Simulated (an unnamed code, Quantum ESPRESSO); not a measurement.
## WSe2 in the 2H structure: Hubbard U from linear response

Linear response gives U from how a shell's filling answers a small shift of its potential. The runs below do this for WSe2 in the 2H structure.

Method: functionals named at each step; plane waves, U on orthogonalised atomic orbitals unless named otherwise, collinear spin, no spin–orbit coupling, in Quantum ESPRESSO 7.5.

This account leaves out most program logs.

## Step 1: Starting point

It takes space group P6_3/mmc (No. 194, hexagonal). The conventional cell has a = 3.271 Å, b = 3.271 Å, c = 13.248 Å, α = 90.00°, β = 90.00°, γ = 120.00°. W has 6 Se at 2.52 Å nearest. Nearest to Se lie 3 W at 2.52 Å. 2H prototype, lattice typed by the model. Farther neighbours and most contacts between anions are not listed.

Structure file:

```cif
data_structure
_symmetry_space_group_name_H-M 'P6_3/mmc'
_symmetry_Int_Tables_number 194
_cell_length_a 3.2714
_cell_length_b 3.2714
_cell_length_c 13.2484
_cell_angle_alpha 90.000
_cell_angle_beta 90.000
_cell_angle_gamma 120.000
_cell_volume 122.79
loop_
_atom_site_label
_atom_site_type_symbol
_atom_site_symmetry_multiplicity
_atom_site_Wyckoff_symbol
_atom_site_fract_x
_atom_site_fract_y
_atom_site_fract_z
_atom_site_occupancy
W1 W 2 c 0.33333 0.66667 0.25000 1
Se1 Se 4 f 0.33333 0.66667 0.62364 1
```

This cell was built for the study (2H prototype, lattice typed by the model), not taken from an experiment.

The cell was relaxed beforehand in the unnamed code under PBEsol, from parallel moments.

## Step 2: The magnetic state

The response depends on the magnetic state, so a state is chosen first, with a typed U.

One start converged, under PBEsol with U = 1.35 eV on W d, ortho-atomic projectors, Quantum ESPRESSO with GBRV potentials.

pw.in

```
&control
  calculation = 'scf'
  prefix = 'pw'
  outdir = './tmp/'
  pseudo_dir = './pseudo/'
  verbosity = 'low'
/
&system
  ibrav = 0
  nat = 6
  ntyp = 2
  ecutwfc = 45
  ecutrho = 360
  nbnd = 39
  occupations = 'smearing'
  smearing = 'fd'
  degauss = 0.00367493
  nspin = 2
  starting_magnetization(1) = 0.0714
/
&electrons
  conv_thr = 1.5e-08
  electron_maxstep = 120
  mixing_beta = 0.3
  mixing_mode = 'plain'
/
ATOMIC_SPECIES
  W 183.8400 W.upf
  Se 78.9710 Se.upf
CELL_PARAMETERS angstrom
  3.27136496 0.00000000 0.00000000
  -1.63568248 2.83308516 0.00000000
  0.00000000 0.00000000 13.24835664
ATOMIC_POSITIONS crystal
  W 0.33333333 0.66666667 0.25000000
  W 0.66666667 0.33333333 0.75000000
  Se 0.33333333 0.66666667 0.62364252
  Se 0.66666667 0.33333333 0.12364251
  Se 0.66666667 0.33333333 0.37635748
  Se 0.33333333 0.66666667 0.87635748
K_POINTS automatic
  7 7 2 0 0 0
HUBBARD {ortho-atomic}
U W-5d 1.35
```

Run with:

```console
$ OMP_NUM_THREADS=1 mpirun -n 8 pw.x -nk 8 -in pw.in > pw.out
```

Wall time 52 s (8 MPI ranks of Arm Neoverse N1, shared host); peak memory 1.7 GiB; 6.8 min of CPU time.

No atom keeps a moment above 0.05 μB.

## Step 3: Reference state for the response (PBEsol, q = 0 alone, QE, GBRV)

The response needs a tightly converged ground state with the Hubbard machinery on and a vanishing or chosen U.

The potential files are GBRV's for PBEsol; pw.x takes the functional from them.

pw.in, as its differences from that of step 2:

```diff
@@ -13,3 +13,4 @@
   ecutrho = 360
-  nbnd = 39
+  nbnd = 38
+  force_symmorphic = .true.
   occupations = 'smearing'
@@ -17,7 +18,5 @@
   degauss = 0.00367493
-  nspin = 2
-  starting_magnetization(1) = 0.0714
 /
 &electrons
-  conv_thr = 1.5e-08
+  conv_thr = 1.5e-11
   electron_maxstep = 120
@@ -43,2 +42,2 @@
 HUBBARD {ortho-atomic}
-U W-5d 1.35
+U W-5d 1e-08
```

Wall time 40 s (8 MPI ranks); peak memory 1.2 GiB; 5.2 min of CPU time.

Read from the output:

| Item | Value |
| --- | --- |
| final state | non-magnetic |

## Step 4: Reference state for the response, fixed occupations (PBEsol, q = 0 alone, QE, GBRV)

hp.x divides by the density of states at the Fermi energy when occupations are smeared, so a state with whole occupations is run again with fixed ones.

pw.in, as its differences from that of step 3:

```diff
@@ -15,5 +15,3 @@
   force_symmorphic = .true.
-  occupations = 'smearing'
-  smearing = 'fd'
-  degauss = 0.00367493
+  occupations = 'fixed'
 /
@@ -24,2 +22,4 @@
   mixing_mode = 'plain'
+  startingpot = 'file'
+  startingwfc = 'file'
 /
```

Run time: 6.5 s. Hardware: 8 MPI ranks; peak memory 1.5 GiB; 50 s of CPU time.

Read from the output:

```yaml
final_state: non-magnetic
```

## Step 5: PBEsol, q = 0 alone, QE, GBRV

The cheapest recipe shifts the site in the one cell. hp.x does this by perturbation theory on a saved ground state with a vanishing U.

hp.in

```
&inputhp
  prefix = 'pw'
  outdir = './tmp/'
  nq1 = 1, nq2 = 1, nq3 = 1
  conv_thr_chi = 1.0e-06
  iverbosity = 2
/
```

Run with:

```console
$ OMP_NUM_THREADS=1 mpirun -n 8 hp.x -nk 8 -in hp.in > hp.out
```

Elapsed: 3.3 min, on 8 MPI ranks; peak memory 1.3 GiB.

Site by site:

| site | electrons | χ₀ (1/eV) | χ (1/eV) | U (eV) |
| --- | --- | --- | --- | --- |
| W (site 1 of hp.x) | 4.951 | -0.5592 | -0.1994 | 3.23 |
| W (site 2 of hp.x) | 4.951 | -0.5592 | -0.1994 | 3.23 |

For W the on-site elements alone give 1/χ₀ − 1/χ = 3.23 eV, and the program reports 3.23 eV from the full matrices.

U on W is 3.23 eV. All images of the site are shifted together here, so the value is not converged.

Spin is switched off in this run, so a non-magnetic state is imposed, not found.

## Step 6: SCF at the computed U (PBEsol+U (3.23 eV, computed), QE, GBRV)

A last run at the computed value shows what it does to the state.

pw.in, as its differences from that of step 4:

```diff
@@ -14,7 +14,8 @@
   nbnd = 38
-  force_symmorphic = .true.
-  occupations = 'fixed'
+  occupations = 'smearing'
+  smearing = 'fd'
+  degauss = 0.00367493
 /
 &electrons
-  conv_thr = 1.5e-11
+  conv_thr = 1.5e-08
   electron_maxstep = 120
@@ -22,4 +23,2 @@
   mixing_mode = 'plain'
-  startingpot = 'file'
-  startingwfc = 'file'
 /
@@ -42,2 +41,2 @@
 HUBBARD {ortho-atomic}
-U W-5d 1e-08
+U W-5d 3.23
```

Run with:

```console
$ OMP_NUM_THREADS=1 mpirun -n 8 pw.x -nk 8 -in pw.in > pw.out
```

Elapsed: 30 s, on 8 MPI ranks; peak memory 1.6 GiB; 3.9 min of CPU time.

Read from the output:

- final state: non-magnetic

## Step 7: Reference state for the response (PBEsol, q-mesh 2×2×1, QE, GBRV)

pw.in, as its differences from that of step 6:

```diff
@@ -14,2 +14,3 @@
   nbnd = 38
+  force_symmorphic = .true.
   occupations = 'smearing'
@@ -19,3 +20,3 @@
 &electrons
-  conv_thr = 1.5e-08
+  conv_thr = 1.5e-11
   electron_maxstep = 120
@@ -39,4 +40,4 @@
 K_POINTS automatic
-  7 7 2 0 0 0
+  8 8 2 0 0 0
 HUBBARD {ortho-atomic}
-U W-5d 3.23
+U W-5d 1e-08
```

Wall time 48 s (8 MPI ranks); peak memory 1.6 GiB.

Read from the output:

```
final state : non-magnetic
```

## Step 8: Reference state for the response, fixed occupations (PBEsol, q-mesh 2×2×1, QE, GBRV)

pw.in, as its differences from that of step 7:

```diff
@@ -15,5 +15,3 @@
   force_symmorphic = .true.
-  occupations = 'smearing'
-  smearing = 'fd'
-  degauss = 0.00367493
+  occupations = 'fixed'
 /
@@ -24,2 +22,4 @@
   mixing_mode = 'plain'
+  startingpot = 'file'
+  startingwfc = 'file'
 /
```

It took 6.5 s on 8 MPI ranks; peak memory 1.2 GiB; 49 s of CPU time.

Numbers from this step:

| Quantity | Value |
| --- | --- |
| final state | non-magnetic |

## Step 9: PBEsol, q-mesh 2×2×1, QE, GBRV

A mesh of wavevectors stands for a supercell in which the shifted site is farther from its images. hp.x does this by perturbation theory on a saved ground state with a vanishing U.

hp.in

```
&inputhp
  prefix = 'pw'
  outdir = './tmp/'
  nq1 = 2, nq2 = 2, nq3 = 1
  conv_thr_chi = 1.0e-06
  iverbosity = 2
/
```

Run with:

```console
$ OMP_NUM_THREADS=1 mpirun -n 8 hp.x -nk 8 -in hp.in > hp.out
```

The job ended after 12 min (8 MPI ranks; peak memory 1.6 GiB; 1.6 h of CPU time).

Site by site:

| site | electrons | χ₀ (1/eV) | χ (1/eV) | U (eV) |
| --- | --- | --- | --- | --- |
| W (site 1 of hp.x) | 4.951 | -0.9124 | -0.2361 | 3.10 |
| W (site 2 of hp.x) | 4.951 | -0.9124 | -0.2361 | 3.10 |

For W the on-site elements alone give 1/χ₀ − 1/χ = 3.14 eV, and the program reports 3.10 eV from the full matrices.

U on W is 3.10 eV here against 3.23 eV (-4 %) in the run that differs in the way the response is sampled and in its k-mesh (PBEsol, q = 0 alone, QE, GBRV), at 3.3 times its CPU time (pw.x runs counted).

Spin is switched off in this run, so a non-magnetic state is imposed, not found.

## Step 10: SCF at the computed U (PBEsol+U (3.1 eV, computed), QE, GBRV)

pw.in, as its differences from that of step 8:

```diff
@@ -14,7 +14,8 @@
   nbnd = 38
-  force_symmorphic = .true.
-  occupations = 'fixed'
+  occupations = 'smearing'
+  smearing = 'fd'
+  degauss = 0.00367493
 /
 &electrons
-  conv_thr = 1.5e-11
+  conv_thr = 1.5e-08
   electron_maxstep = 120
@@ -22,4 +23,2 @@
   mixing_mode = 'plain'
-  startingpot = 'file'
-  startingwfc = 'file'
 /
@@ -42,2 +41,2 @@
 HUBBARD {ortho-atomic}
-U W-5d 1e-08
+U W-5d 3.1
```

Run with:

```console
$ OMP_NUM_THREADS=1 mpirun -n 8 pw.x -nk 8 -in pw.in > pw.out
```

Elapsed: 35 s, on 8 MPI ranks; peak memory 1.6 GiB; 4.6 min of CPU time.

Numbers from this step:

```yaml
final_state: non-magnetic
```

## Step 11: PBEsol, q-mesh 2×2×1, with V, QE, GBRV

With the ligand p shell among the responding shells, the off-diagonal response gives the inter-site V too, and the on-site U can change with the larger space. hp.x does this by perturbation theory on a saved ground state with a vanishing U. Its pw.x runs are not shown.

hp.in is that of step 9.

Run with:

```console
$ OMP_NUM_THREADS=1 mpirun -n 8 hp.x -nk 8 -in hp.in > hp.out
```

It took 27 min on 8 MPI ranks; peak memory 1.5 GiB.

The run was stopped unfinished when the time set aside for it ran out, so what it printed is not taken as a result.

## Step 12: PBEsol, q-mesh 2×2×1, from U = 3 eV, QE, GBRV

The response is now measured on a state that already has a U. Where the value that comes out equals the one put in, U is self-consistent. hp.x does this by perturbation theory on a saved ground state with the starting U. Its pw.x runs are not shown.

hp.in is that of step 11.

Elapsed: 12 min, on 8 MPI ranks; peak memory 1.5 GiB.

Bare and screened response, and U:

| site | electrons | χ₀ (1/eV) | χ (1/eV) | U (eV) |
| --- | --- | --- | --- | --- |
| W (site 1 of hp.x) | 4.946 | -0.9086 | -0.2358 | 3.10 |
| W (site 2 of hp.x) | 4.946 | -0.9086 | -0.2358 | 3.10 |

For W the on-site elements alone give 1/χ₀ − 1/χ = 3.14 eV, and the program reports 3.10 eV from the full matrices.

Hubbard_parameters.dat:

```text
=-------------------------------------------------------------------------------=

                                 Hubbard U parameters:

       site n.  type  label  spin  new_type  new_label  manifold  Hubbard U (eV)
         1        1   W        1      1         W          5d       3.0992
         2        1   W        1      1         W          5d       3.0992

  =-------------------------------------------------------------------------------=

          chi0 matrix :
   -0.908551    0.001093    0.116057    0.001093    0.116057    0.001093    0.116057    0.004026

    0.001093   -0.908551    0.001093    0.116057    0.001093    0.116057    0.004026    0.116057

    0.116057    0.001093   -0.908551    0.001093    0.116057    0.004026    0.116057    0.001093

    0.001093    0.116057    0.001093   -0.908551    0.004026    0.116057    0.001093    0.116057

    0.116057    0.001093    0.116057    0.004026   -0.908551    0.001093    0.116057    0.001093

    0.001093    0.116057    0.004026    0.116057    0.001093   -0.908551    0.001093    0.116057

    0.116057    0.004026    0.116057    0.001093    0.116057    0.001093   -0.908551    0.001093

    0.004026    0.116057    0.001093    0.116057    0.001093    0.116057    0.001093   -0.908551

          chi matrix :
   -0.235846   -0.000027    0.012054   -0.000027    0.012054   -0.000027    0.012054    0.000086

   -0.000027   -0.235846   -0.000027    0.012054   -0.000027    0.012054    0.000086    0.012054

    0.012054   -0.000027   -0.235846   -0.000027    0.012054    0.000086    0.012054   -0.000027

   -0.000027    0.012054   -0.000027   -0.235846    0.000086    0.012054   -0.000027    0.012054

    0.012054   -0.000027    0.012054    0.000086   -0.235846   -0.000027    0.012054   -0.000027

   -0.000027    0.012054    0.000086    0.012054   -0.000027   -0.235846   -0.000027    0.012054

    0.012054    0.000086    0.012054   -0.000027    0.012054   -0.000027   -0.235846   -0.000027

    0.000086    0.012054   -0.000027    0.012054   -0.000027    0.012054   -0.000027   -0.235846

        chi0^{-1} matrix :
   -1.178195   -0.005117   -0.202204   -0.005117   -0.202204   -0.005117   -0.202204   -0.007912

   -0.005117   -1.178195   -0.005117   -0.202204   -0.005117   -0.202204   -0.007912   -0.202204

   -0.202204   -0.005117   -1.178195   -0.005117   -0.202204   -0.007912   -0.202204   -0.005117

   -0.005117   -0.202204   -0.005117   -1.178195   -0.007912   -0.202204   -0.005117   -0.202204

   -0.202204   -0.005117   -0.202204   -0.007912   -1.178195   -0.005117   -0.202204   -0.005117

   -0.005117   -0.202204   -0.007912   -0.202204   -0.005117   -1.178195   -0.005117   -0.202204

   -0.202204   -0.007912   -0.202204   -0.005117   -0.202204   -0.005117   -1.178195   -0.005117

   -0.007912   -0.202204   -0.005117   -0.202204   -0.005117   -0.202204   -0.005117   -1.178195

        chi^{-1} matrix :
   -4.277398    0.000422   -0.243501    0.000422   -0.243501    0.000422   -0.243501   -0.001417

    0.000422   -4.277398    0.000422   -0.243501    0.000422   -0.243501   -0.001417   -0.243501

   -0.243501    0.000422   -4.277398    0.000422   -0.243501   -0.001417   -0.243501    0.000422

    0.000422   -0.243501    0.000422   -4.277398   -0.001417   -0.243501    0.000422   -0.243501
```

U on W is 3.10 eV here against 3.10 eV (+0.0 %) in the run that differs in the starting U alone (PBEsol, q-mesh 2×2×1, QE, GBRV), at 0.98 times its CPU time (pw.x runs counted).

Spin is switched off in this run, so a non-magnetic state is imposed, not found.

## Step 13: PBEsol, q-mesh 2×2×1, QE, PseudoDojo

Another set of potentials brings other atomic orbitals, on which U is defined. hp.x does this by perturbation theory on a saved ground state with a vanishing U. Its pw.x runs are not shown.

The potential files are PseudoDojo's for PBEsol; pw.x takes the functional from them.

hp.in is that of step 12.

Elapsed: 16 min, on 8 MPI ranks; peak memory 1.7 GiB.

The run was stopped unfinished when the time set aside for it ran out, so what it printed is not taken as a result.

## Step 14: All values together

1 further run (PBEsol, q-mesh 2×2×1, atomic projectors, QE, GBRV) did not converge, ran out of time or was refused, and is not shown.

| run | k-mesh | state of the response | U(W) (eV) | CPU time |
| --- | --- | --- | --- | --- |
| PBEsol, q = 0 alone, QE, GBRV | 7×7×2 | spin switched off | 3.23 | 32 min |
| PBEsol, q-mesh 2×2×1, QE, GBRV | 8×8×2 | spin switched off | 3.10 | 1.7 h |
| PBEsol, q-mesh 2×2×1, from U = 3 eV, QE, GBRV | 8×8×2 | spin switched off | 3.10 | 1.7 h |

## Step 15: Results

| Item | Value |
| --- | --- |
| range of U(W) over these recipes | 3.10 to 3.23 eV |

Linear response puts U for W in WSe2 in the 2H structure at 3.1 eV (PBEsol, q-mesh 2×2×1, QE, GBRV), and the recipes tried spread from 3.1 to 3.2 eV. With q = 0 alone hp.x shifts all images of a site together, so that value is not converged; nor was the finest mesh tested against a denser one. The magnetic states on which the responses were measured: spin switched off; 1 start finished among the 1 run to choose the order. The cell was built from a prototype and relaxed; a distortion that needs a larger cell, or another structure that the compound may prefer, is not captured.

[Logs and program files are shortened in this print: banners, set-up blocks, solver, clock and traceback lines can be left out without a mark of their own.]

[Logs are printed without paths, hosts, clocks, repeated set-up lines and the standing remarks that a program may print on its own settings, such as how far it seeks lower states.]

[Hosts, paths, dates, database ids (printed as entryN), source tags and the programs' standing remarks are cut or masked in the printed files.]

[Where a cell is said to come from a database of computed structures, the database is the Materials Project.]
